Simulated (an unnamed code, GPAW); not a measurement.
# Antimonene monolayer in an electric field

Wanted: the out-of-plane polarisability of antimonene monolayer.

Method: unnamed-code plane waves; layer without images along its normal, relaxation of atoms and in-plane cell; PAW set soft_1, in the first sound run; inputs show where later runs differ, in GPAW 26.7.0 and the unnamed code.

## (1) Set-up

The cell holds 2 atoms: 2 Sb. Its edges and angles: a = 4.120 Å, b = 4.120 Å, c = 15.650 Å, α = 90.0°, β = 90.0°, γ = 120.0°. Vacuum lies along c.

## (2) Relaxation

Forces are removed first; all later runs use this geometry.

Input file input.yaml:

```yaml
crystal:
  lattice:
    - [4.12, 0.0, 0.0]
    - [-2.06, 3.5680246636, 0.0]
    - [0.0, 0.0, 15.649999999]
  atoms:
    - { symbol: Sb, position: [0.6666666667, 0.3333333333, 0.4472843451] }
    - { symbol: Sb, position: [0.3333333333, 0.6666666667, 0.5527156549] }
  periodic: [true, true, false]
kpoints:
  mp_grid: { grid: [9, 9, 1] }
hamiltonian:
  xc: pbe
  pseudopotentials: { kind: paw, paw: { folder: soft_1 } }
scf:
  occupations: { method: fermi_dirac, width: 0.05 }
relax:
  f_tol: 0.01
  max_steps: 90
  cell: {}
```

Started as:

```console
$ dft run input.yaml --threads 4 --pin off --max-ram 8192MiB --backend cpu --events-out ev --progress --plain --runs-dir out
```

Numbers of over 12 decimals in the logs are rounded to 6 here.

What it wrote:

```text
Warning: crystal.periodic: the lattice vector that does not repeat stood 0.000° off the slab's normal, 15.650 Å along it as the deck builds it. The run solves the slab on a vector along the normal, 27.100 Å long, with every atom where it was (on the deck's vector they left 14.00 Å outside them, and the widest stretch free of ions among them is 1.65 Å). A fractional position that the run reports is one of the run's ce [...]
crystal.periodic: the lattice vector that does not repeat stood 0.000° off the slab's normal, 15.650 Å along it as the deck builds it. The run solves the slab on a vector along the normal, 27.100 Å long, with every atom where it was (on the deck's vector they left 14.00 Å outside them, and the widest stretch free of ions among them is 1.65 Å). A fractional position that the run reports is one of the run's cell, which [...]
Engine: dft, x86_64-unknown-linux-gnu
Pseudopotentials: kind: paw
Pseudopotential: Sb, paw, valence charge 15, recommended cutoff 420 eV (normal), soft_1/Sb.paw
Functional definition: PBE
  parameter kappa = 0.804
  parameter beta = 0.066725
  exchange = pbe_x(kappa = kappa, mu = beta*pi^2/3)
  correlation = pbe_c(beta = beta)
Crystal: 2 atoms, lattice volume = 398.377 Å³
Basis set: ecut = 420 eV, 7687 PW (Γ), exchange–correlation on 60×60×384 points (8 copies of the dense FFT grid, shifted against one another)
Bands: 19, of which v1, the nominal top of the filled ones, is band 15 counted from 1 (14 counted from 0)
Symmetry: 12 space group operations
Space group: P-3m1 (ITA 164), of the structure as read, at distance tolerance 7.4e-5 Å
k-points: 12 of 81
Non-local potential: Sb, projectors of the file, l = 0: 2, l = 1: 2, l = 2: 2, l = 3: 1
PAW form: soft (Blöchl's): semilocal exchange-correlation on the pseudo side does not see the compensation charge
PAW one-centre angular grid: Sb, 590 points (default); XC on 64 Gauss nodes
Initial density: superposition of atomic densities (neutral atoms: chi_scale 0, normalization atom)
Initial wavefunctions: pseudopotential atomic-orbital guess
Functional: x = pbe(κ = 0.804, μ = 0.219515), c = pbe(β = 0.066725)
iter 1 solved again at ethr=7.94e-4 eV; its pass at ethr=3.10e-3 eV (dr2=2.38e-1 eV) is discarded
SCF iter   1: F=—  HF=-12969.022187 eV  |F-HF|=—  |Δ(HF+E_count)|=         —  Δρ=7.55e-3  dr2=2.40e-1  ethr=7.94e-4  ⟨swp⟩=1.9  Hψ=2128  notcnv=0
preconditioner: auto → Resta (q_TF=auto, 1.773 Å⁻¹)  ε∞=1.5  [insulator: Δε(μ)=1.349 eV  Ē_g=7.947 eV  σ=0.050 eV  W_gap=1.00  n_scr=20 (ndim 8)  ℏωp=5.9 eV  f_vac=0.767  D(μ)=0.00/eV (n_scr^D=0)  ε∞_Penn≈1.5  vacuum switching on, ρ_ref=4.6e-3 e/Å³]
SCF iter   2: F=—  HF=-12968.994068 eV  |F-HF|=—  |Δ(HF+E_count)|=   2.81e-2  Δρ=3.95e-3  dr2=5.63e-2  ethr=7.94e-4  ⟨swp⟩=2.9  Hψ=322  notcnv=0
SCF iter   3: F=—  HF=-12968.991066 eV  |F-HF|=—  |Δ(HF+E_count)|=   3.00e-3  Δρ=5.57e-4  dr2=8.26e-4  ethr=1.88e-4  ⟨swp⟩=4.2  Hψ=511  notcnv=0  defer=1
SCF iter   4: F=—  HF=-12968.990992 eV  |F-HF|=—  |Δ(HF+E_count)|=   7.40e-5  Δρ=1.35e-4  dr2=6.09e-5  ethr=2.75e-6  ⟨swp⟩=3.1  Hψ=476  notcnv=0
SCF iter   5: F=—  HF=-12968.991051 eV  |F-HF|=—  |Δ(HF+E_count)|=   5.97e-5  Δρ=2.48e-5  dr2=2.10e-6  ethr=2.03e-7  ⟨swp⟩=3.8  Hψ=485  notcnv=0
SCF iter   6: F=—  HF=-12968.991054 eV  |F-HF|=—  |Δ(HF+E_count)|=   2.53e-6  Δρ=4.81e-6  dr2=1.08e-7  ethr=7.02e-9  ⟨swp⟩=3.6  Hψ=480  notcnv=0
SCF iter   7: F=-12968.991054 eV  HF=-12968.991054 eV  |F-HF|=3.11e-9  |Δ(HF+E_count)|=   1.03e-7  Δρ=1.28e-6  dr2=7.01e-9  ethr=3.33e-10  ⟨swp⟩=6.9  Hψ=966  notcnv=0
SCF 1 converged in 7 iterations: F = -12968.991054 eV  dr2 = 7.01e-9
  greatest PAW one-centre occupation: 0.996 electrons in one spin orbital (limit 2), on the Sb atom at site 1 (counted from 0), in its partial waves of l = 2
relax step   1: F+E_penalty+E_count = -12968.99105393 eV  Δ(F+E_penalty+E_count) = +0.000e0 eV  max|allowed force component| = 1.349e-1 eV/Å  Δτ_max = 0.0000 Å  P = -0.078 N/m  Ω = 398.377 Å³  fix = [c, alpha, beta]  reactions: c -0.000 N/m  (7 SCF iters, dr2 threshold 1.00e-7 eV, accepted)
Crystal: 2 atoms, lattice volume = 399.702 Å³
Basis set: ecut = 420 eV, 7711 PW (Γ), exchange–correlation on 60×60×384 points (8 copies of the dense FFT grid, shifted against one another)
Initial density: handed on by an earlier stage of this run
Initial wavefunctions: those handed on with the density
iter 1 solved again at ethr=8.98e-6 eV; its pass at ethr=3.10e-3 eV (dr2=2.70e-3 eV) is discarded
SCF iter   1: F=—  HF=-12968.988052 eV  |F-HF|=—  |Δ(HF+E_count)|=         —  Δρ=5.61e-4  dr2=2.65e-3  ethr=8.98e-6  ⟨swp⟩=3.8  Hψ=1750  notcnv=0
preconditioner: auto → Resta (q_TF=auto, 1.772 Å⁻¹)  ε∞=1.6  [insulator: Δε(μ)=1.407 eV  Ē_g=7.907 eV  σ=0.050 eV  W_gap=1.00  n_scr=20 (ndim 8)  ℏωp=5.9 eV  f_vac=0.778  D(μ)=0.00/eV (n_scr^D=0)  ε∞_Penn≈1.6  vacuum switching on, ρ_ref=4.5e-3 e/Å³]
SCF iter   2: F=—  HF=-12968.987243 eV  |F-HF|=—  |Δ(HF+E_count)|=   8.09e-4  Δρ=3.00e-4  dr2=2.47e-4  ethr=8.82e-6  ⟨swp⟩=3.0  Hψ=438  notcnv=0
SCF iter   3: F=—  HF=-12968.987194 eV  |F-HF|=—  |Δ(HF+E_count)|=   4.95e-5  Δρ=9.66e-5  dr2=2.52e-5  ethr=8.24e-7  ⟨swp⟩=2.0  Hψ=282  notcnv=0
SCF iter   4: F=—  HF=-12968.987231 eV  |F-HF|=—  |Δ(HF+E_count)|=   3.70e-5  Δρ=1.11e-5  dr2=4.52e-7  ethr=8.40e-8  ⟨swp⟩=2.6  Hψ=321  notcnv=0
SCF iter   5: F=-12968.987231 eV  HF=-12968.987231 eV  |F-HF|=6.46e-9  |Δ(HF+E_count)|=   7.51e-9  Δρ=2.42e-6  dr2=3.11e-8  ethr=6.67e-10  ⟨swp⟩=7.4  Hψ=1103  notcnv=0
SCF 2 converged in 5 iterations: F = -12968.987231 eV  dr2 = 3.11e-8
  greatest PAW one-centre occupation: 0.995 electrons in one spin orbital (limit 2), on the Sb atom at site 1 (counted from 0), in its partial waves of l = 2
relax step   2: F+E_penalty+E_count = -12968.98723062 eV  Δ(F+E_penalty+E_count) = +3.823e-3 eV  max|allowed force component| = 2.945e-1 eV/Å  Δτ_max = 0.0254 Å  P = +0.210 N/m  Ω = 399.702 Å³  energy of the carried Pulay correction = -2.245e-5 eV  fix = [c, alpha, beta]  (5 SCF iters, dr2 threshold 2.00e-7 eV, rejected (line search))
Crystal: 2 atoms, lattice volume = 398.904 Å³
iter 1 solved again at ethr=4.08e-6 eV; its pass at ethr=3.10e-3 eV (dr2=1.22e-3 eV) is discarded
SCF iter   1: F=—  HF=-12968.992466 eV  |F-HF|=—  |Δ(HF+E_count)|=         —  Δρ=3.86e-4  dr2=1.24e-3  ethr=4.08e-6  ⟨swp⟩=3.9  Hψ=1693  notcnv=0
preconditioner: auto → Resta (q_TF=auto, 1.773 Å⁻¹)  ε∞=1.6  [insulator: Δε(μ)=1.319 eV  Ē_g=7.861 eV  σ=0.050 eV  W_gap=1.00  n_scr=20 (ndim 8)  ℏωp=5.9 eV  f_vac=0.775  D(μ)=0.00/eV (n_scr^D=0)  ε∞_Penn≈1.6  vacuum switching on, ρ_ref=4.5e-3 e/Å³]
SCF iter   2: F=—  HF=-12968.992093 eV  |F-HF|=—  |Δ(HF+E_count)|=   3.73e-4  Δρ=2.05e-4  dr2=1.15e-4  ethr=4.08e-6  ⟨swp⟩=3.2  Hψ=422  notcnv=0
SCF iter   3: F=—  HF=-12968.992069 eV  |F-HF|=—  |Δ(HF+E_count)|=   2.38e-5  Δρ=6.77e-5  dr2=1.24e-5  ethr=3.84e-7  ⟨swp⟩=2.0  Hψ=275  notcnv=0
SCF iter   4: F=—  HF=-12968.992065 eV  |F-HF|=—  |Δ(HF+E_count)|=   4.38e-6  Δρ=7.67e-6  dr2=2.16e-7  ethr=4.13e-8  ⟨swp⟩=2.6  Hψ=310  notcnv=0
SCF iter   5: F=—  HF=-12968.992106 eV  |F-HF|=—  |Δ(HF+E_count)|=   4.13e-5  Δρ=1.66e-6  dr2=1.59e-8  ethr=7.22e-10  ⟨swp⟩=3.1  Hψ=462  notcnv=0
SCF iter   6: F=—  HF=-12968.992106 eV  |F-HF|=—  |Δ(HF+E_count)|=   3.21e-9  Δρ=4.09e-7  dr2=4.84e-10  ethr=5.31e-11  ⟨swp⟩=3.4  Hψ=464  notcnv=0
SCF iter   7: F=-12968.992106 eV  HF=-12968.992106 eV  |F-HF|=1.46e-11  |Δ(HF+E_count)|=  5.53e-10  Δρ=5.09e-8  dr2=1.38e-11  ethr=1.00e-12  ⟨swp⟩=7.4  Hψ=1612  notcnv=0
SCF 3 converged in 7 iterations: F = -12968.992106 eV  dr2 = 1.38e-11
relax step   3: F+E_penalty+E_count = -12968.99210640 eV  Δ(F+E_penalty+E_count) = -1.052e-3 eV  max|allowed force component| = 1.262e-3 eV/Å  Δτ_max = 0.0081 Å  P = +0.003 N/m  Ω = 398.904 Å³  energy of the carried Pulay correction = -8.945e-6 eV  fix = [c, alpha, beta]  reactions: c +0.000 N/m  (7 SCF iters, accepted)
Initial wavefunctions: pseudopotential atomic-orbital guess (no wavefunctions were taken with the density)
iter 1 solved again at ethr=1.08e-6 eV; its pass at ethr=3.10e-3 eV (dr2=3.25e-4 eV) is discarded
SCF iter   1: F=—  HF=-12968.992077 eV  |F-HF|=—  |Δ(HF+E_count)|=         —  Δρ=2.56e-6  dr2=1.80e-8  ethr=1.08e-6  ⟨swp⟩=5.0  Hψ=2583  notcnv=0
eigensolver tolerance schedule: the retry pair's looser diagonalisation over-reported the residual by 18010.26 of it (diagonalisation noise at an unbounded share of the residual, at the tolerance the schedule requests for it); recorded, not acted on — ethr = c·dr2/N_el stays at c = 1.0e-1
preconditioner: auto → Resta (q_TF=auto, 1.773 Å⁻¹)  ε∞=1.6  [insulator: Δε(μ)=1.311 eV  Ē_g=7.856 eV  σ=0.050 eV  W_gap=1.00  n_scr=20 (ndim 8)  ℏωp=5.9 eV  f_vac=0.776  D(μ)=0.00/eV (n_scr^D=0)  ε∞_Penn≈1.6  vacuum switching on, ρ_ref=4.5e-3 e/Å³]
SCF iter   2: F=—  HF=-12968.992116 eV  |F-HF|=—  |Δ(HF+E_count)|=   3.92e-5  Δρ=2.10e-6  dr2=1.79e-8  ethr=6.01e-11  ⟨swp⟩=6.3  Hψ=853  notcnv=0
SCF iter   3: F=—  HF=-12968.992116 eV  |F-HF|=—  |Δ(HF+E_count)|=   6.11e-8  Δρ=1.18e-6  dr2=4.70e-9  ethr=5.98e-11  ⟨swp⟩=2.2  Hψ=410  notcnv=0
SCF iter   4: F=—  HF=-12968.992117 eV  |F-HF|=—  |Δ(HF+E_count)|=   3.76e-7  Δρ=7.76e-8  dr2=1.76e-11  ethr=1.00e-12  ⟨swp⟩=10.5  Hψ=1916  notcnv=0
SCF iter   5: F=-12968.992117 eV  HF=-12968.992117 eV  |F-HF|=8.89e-9  |Δ(HF+E_count)|=   5.99e-8  Δρ=5.68e-8  dr2=1.05e-11  ethr=1.00e-12  ⟨swp⟩=8.2  Hψ=1148  notcnv=0
SCF 4 converged in 5 iterations: F = -12968.992117 eV  dr2 = 1.05e-11
relax step   4: F+E_penalty+E_count = -12968.99211668 eV  Δ(F+E_penalty+E_count) = -1.028e-5 eV  max|allowed force component| = 1.273e-3 eV/Å  Δτ_max = 0.0000 Å  P = +0.003 N/m  Ω = 398.904 Å³  fix = [c, alpha, beta]  reactions: c +0.000 N/m  stress off target by 3.18e-3 N/m on what of the cell is left free  SCF on the basis re-selected at this cell (its energy is not comparable with the rows above)  (5 SCF iters)
basis re-selected at this cell: Δ(F+E_penalty+E_count) = -1.028e-5 eV, ΔP = +0.000 N/m vs the last step (what re-selecting the basis moved, of the pressure what is left beyond the Pulay correction that the steps carried, after the strain that the cell walked since its last selection, with what the two solves' SCF thresholds leave and, on support functions, any second-order correction that the steps lacked; it is no m [...]
SCF converged after 5 iterations
Free energy (F): -12968.992117 eV
Harris-Foulkes:  -12968.992117 eV  (|F-HF|=8.89e-9)
Internal energy: -12968.992116 eV  (E = F + TS)
E sigma→0 (E₀):  -12968.992117 eV
Entropy (-TS):   -0.000000 eV (-0.000 meV/atom)
Fermi energy:    -4.215864 eV
--- Per-component energies (eV) ---
  E_band       = -757.872474
  E_kinetic    = 323.795875
  E_local      = -34709.875555  (includes V_loc(G=0)·N_el)
  E_nonlocal   = 779.327201
  E_hartree    = 16871.220837
  E_xc         = -196.387725
  E_vxc        = -179.607809  (∫ρ·V_xc dr)
  E_paw        = -9087.134392  (= ΣΔE_a)
  E_vpaw       = -713.954360  (= ΣTr[D̂ρ^β])
  E_aug_tail   = 0.000277  (compensation charges beyond the density's cutoff)
  E_ewald      = 13050.061364
  E_smearing   = -0.000000  (= −TS)
  E_closure    = -0.000000  (closes the sum)
  Σ components = -12968.992117   (vs F -12968.992117, Δ=0.00e0)
--- Forces (eV/Å), atoms counted from 1 ---
  atom   1  Sb     0.00000000     0.00000000     0.00127298
  atom   2  Sb    -0.00000000    -0.00000000    -0.00127298
  max |Σ_I F_I| component: 0.00e0 eV/Å
--- 2D stress c σ (N/m, compression-positive) ---
        0.003182      -0.000000       0.000000
       -0.000000       0.003182       0.000000
        0.000000       0.000000       0.000000
  P = ½ c Tr σ = 0.0032 N/m
--- Relaxed structure (3 steps of the walk, 2 accepted, 1 SCFs on fresh bases) ---
  F+E_penalty+E_count = -12968.99211668 eV   max|allowed force component| = 1.273e-3 eV/Å   (the final SCF, on the basis selected at the relaxed cell)
  cell:  # Å, volume = 398.9043 Å³
    - [4.122725, 0.0, 0.0]
    - [-2.061363, 3.570385, 0.0]
    - [0.0, 0.0, 27.100000]
  atoms:
    - { symbol: Sb, position: [0.666667, 0.333333, 0.258602] }
    - { symbol: Sb, position: [0.333333, 0.666667, 0.318889] }
```

Elapsed: 6.4 s, on 4 threads of Intel Xeon Platinum 8375C at 2.90GHz (Ice Lake), shared host; peak memory 0.65 GiB.

The steps of the relaxation:

```csv
step,energy less that of the first step (eV),largest force component (eV/Å),volume (Å³)
1,0.0000,0.1349,398.38
2,0.0038,0.2945,399.70
3,-0.0011,0.0013,398.90
4*,-0.0011,0.0013,398.90
```

Relaxation steps marked * repeat the geometry before them on a plane-wave basis chosen anew for their cell, so energy and pressure can jump there. Relaxation step 2 was tried and not accepted.

The run keeps the 12 symmetry operations that it works with, so distortions that break them were not tested.

```csv
cell as run,before,after,change
a (Å),4.120,4.123,+0.1 %
b (Å),4.120,4.123,+0.1 %
```

Final coordinates:

```xyz
2
Lattice="4.1227 0.0000 0.0000 -2.0614 3.5704 0.0000 0.0000 0.0000 27.1000" Properties=species:S:1:pos:R:3
Sb    2.0614    1.1901    7.0081
Sb    0.0000    2.3803    8.6419
```

Numbers from this step:

```
free energy         : -12968.9921 eV
gap by band count   : 1.311 eV
symmetry operations : 12
```

The relaxation lowered the energy of the cell by 0.00106 eV.

## (3) Plane waves, PBE

The work function is the vacuum plateau of the electrostatic potential less the Fermi level; a dipole layer lets the two faces have plateaus of their own.

This step: GPAW, PAW setups; slab in vacuum (GPAW 26.7.0).

The cell differs from the one that the last finished run ended in (c 27.100 → 15.634 Å).

Input file run.py:

```python
import json
import numpy as np
from ase import Atoms
from gpaw import GPAW, PW

slab = Atoms(
    ['Sb', 'Sb'],
    positions=[
        [2.06136, 1.19013, 7.00000],
        [-0.00000, 2.38026, 8.63376]],
    cell=[[4.12273, 0.0, 0.0], [-2.06136, 3.57038, 0.0], [0.0, 0.0, 15.6338]],
    pbc=[True, True, False])

slab.calc = GPAW(mode=PW(400), xc='PBE', kpts={'size': (9, 9, 1), 'gamma': True},
                 occupations={'name': 'fermi-dirac', 'width': 0.05}, nbands='160%',
                 convergence={'density': 1e-05}, maxiter=200,
                 poissonsolver={'dipolelayer': 'xy'},
                 symmetry={'tolerance': 1e-3}, txt='slab.txt')
result = {}
energy = slab.get_potential_energy()
fermi = slab.calc.get_fermi_level()
v = slab.calc.get_electrostatic_potential().mean((0, 1)) - fermi
n = slab.calc.get_pseudo_density().mean((0, 1))
L = slab.cell[2, 2]
z = np.arange(len(v)) * L / len(v)
low, high = slab.positions[:, 2].min(), slab.positions[:, 2].max()
below, above = np.interp([low - 4.8, high + 4.8], z, v)
slopes = [np.interp(x, z, np.gradient(v, z)) for x in (low - 4.8, high + 4.8)]
eps = np.array([[slab.calc.get_eigenvalues(k, s) for k in range(len(slab.calc.get_ibz_k_points()))]
                for s in range(slab.calc.get_number_of_spins())]) - fermi
top, bottom = eps[eps < 0].max(), eps[eps > 0].min()
dipole = slab.get_dipole_moment()[2]
print(f'energy {energy:.4f} eV, Fermi level {fermi:.4f} eV, dipole {dipole:.5f} e A')
print(f'potential 4.8 A off the faces, from the Fermi level: lower {below:.4f} eV, upper {above:.4f} eV')
print(f'slope of the potential there: lower {slopes[0]:.5f}, upper {slopes[1]:.5f} eV/A')
print(f'nearest levels on the mesh: {top:.4f} and {bottom:.4f} eV')
print('magnetic moment', round(slab.get_magnetic_moment(), 3))
result.update(energy=energy, fermi=fermi, dipole=dipole, below=below, above=above, slopes=slopes, edges=[top, bottom],
              z=z.tolist(), v=v.tolist(), n=n.tolist(), positions=slab.positions.tolist(),
              forces=slab.get_forces(apply_constraint=False).tolist(), moments=slab.get_magnetic_moments().tolist())
json.dump(result, open('result.json', 'w'))
```

Started as:

```console
$ OMP_NUM_THREADS=1 OPENBLAS_NUM_THREADS=1 python run.py
```

What it wrote:

```text
energy -8.4072 eV, Fermi level -1.3349 eV, dipole -0.00009 e A
potential 4.8 A off the faces, from the Fermi level: lower 4.2433 eV, upper 4.2468 eV
slope of the potential there: lower -0.00063, upper 0.00063 eV/A
nearest levels on the mesh: -0.6320 and 0.6882 eV
magnetic moment 0.0
```

Numbers from this step:

| Quantity | Value |
| --- | --- |
| dipole along the normal | -8.63e-5 e·Å |
| levels nearest the Fermi level on the mesh | -0.6320, 0.6882 eV from the Fermi level |
| upper work function | 4.247 eV |
| lower work function | 4.243 eV |
| upper ionisation energy | 4.879 eV |

Electrostatic potential energy of an electron (without an applied field's), less the Fermi level, planar mean against z:

```csv
z (Å),"electrostatic potential energy of an electron (without an applied field's), less the Fermi level, planar mean (eV)"
0.0,4.25
0.5,4.24
1.0,4.24
1.5,4.24
2.0,4.24
2.5,4.24
3.0,4.24
3.5,4.24
4.0,4.22
4.5,4.18
5.0,4.00
5.5,3.37
6.0,1.12
6.5,-5.84
7.0,-13.8
7.5,-7.62
8.0,-6.03
8.5,-13.2
9.0,-8.67
9.5,-0.0872
10.0,3.02
10.5,3.91
11.0,4.15
11.5,4.22
12.0,4.24
12.5,4.24
13.0,4.25
13.5,4.25
14.0,4.25
14.5,4.25
15.0,4.25
15.5,4.25
```

The pseudo valence density, planar mean by z:

```csv
z (Å),"pseudo valence density, planar mean (e/Å³)"
0.00,0
0.42,0
0.83,0
1.25,1.1e-6
1.67,2.3e-6
2.08,5.5e-6
2.50,1.5e-5
2.92,4.2e-5
3.34,1.2e-4
3.75,3.5e-4
4.17,0.00102
4.59,0.00299
5.00,0.00885
5.42,0.0259
5.84,0.0709
6.25,0.183
6.67,0.607
7.09,1.05
7.50,0.419
7.92,0.318
8.34,0.715
8.75,0.994
9.17,0.312
9.59,0.115
10.01,0.0433
10.42,0.0152
10.84,0.00515
11.26,0.00174
11.67,6.0e-4
12.09,2.1e-4
12.51,7.2e-5
12.92,2.5e-5
13.34,8.8e-6
13.76,3.1e-6
14.17,1.1e-6
14.59,0
15.01,0
15.43,0
```

The layer is gapped, so the Fermi level lies somewhere inside the gap, set by smearing and numerics, and these work functions are no property of the material; the band edges below the vacuum level are. The potential is flat to 6.3e-4 eV/Å where it is read, so the vacuum is wide enough. The geometry is the other program's minimum; here the largest force on a free atom is 0.013 eV/Å.

## (4) Field on

A uniform field along the normal polarises the slab; the atoms stay fixed, so this is the electronic response alone.

Changes to run.py since step 3:

```diff
@@ -4,2 +4,3 @@
 from gpaw import GPAW, PW
+from gpaw.external import ConstantElectricField
 
@@ -17,2 +18,3 @@
                  poissonsolver={'dipolelayer': 'xy'},
+                 external=ConstantElectricField(-0.2, [0, 0, 1]),
                  symmetry={'tolerance': 1e-3}, txt='slab.txt')
```

What it wrote:

```text
energy -8.4145 eV, Fermi level -1.3381 eV, dipole -0.07360 e A
potential 4.8 A off the faces, from the Fermi level: lower 3.7973 eV, upper 4.7023 eV
slope of the potential there: lower -0.00042, upper 0.00086 eV/A
nearest levels on the mesh: -0.6317 and 0.6879 eV
magnetic moment 0.0
```

Numbers from this step:

* dipole along the normal: -0.07360 e·Å
* levels nearest the Fermi level on the mesh: -0.6317, 0.6879 eV from the Fermi level
* potential below the slab, the applied field's own ramp left out: 3.797 eV from the Fermi level
* potential above the slab, the applied field's own ramp left out: 4.702 eV from the Fermi level

Table of electrostatic potential energy of an electron (without an applied field's), less the Fermi level, planar mean by z:

```csv
z (Å),"electrostatic potential energy of an electron (without an applied field's), less the Fermi level, planar mean (eV)"
0.0,4.25
0.5,3.80
1.0,3.80
1.5,3.80
2.0,3.80
2.5,3.80
3.0,3.80
3.5,3.79
4.0,3.78
4.5,3.74
5.0,3.58
5.5,2.98
6.0,0.783
6.5,-6.09
7.0,-14.0
7.5,-7.68
8.0,-5.99
8.5,-13.1
9.0,-8.43
9.5,0.233
10.0,3.41
10.5,4.33
11.0,4.59
11.5,4.67
12.0,4.69
12.5,4.70
13.0,4.70
13.5,4.70
14.0,4.70
14.5,4.70
15.0,4.70
15.5,4.43
```

The dipole is now -0.0736 e Å, against -8.6e-5 in the run without a field.

(Part 1 of 2 ends here.)

[Logs are printed without paths, hosts, clocks, repeated set-up lines and the standing remarks that a program may print on its own settings, such as how far it seeks lower states.]

[Hosts, paths, dates, database ids (printed as entryN), source tags and the programs' standing remarks are cut or masked in the printed files.]
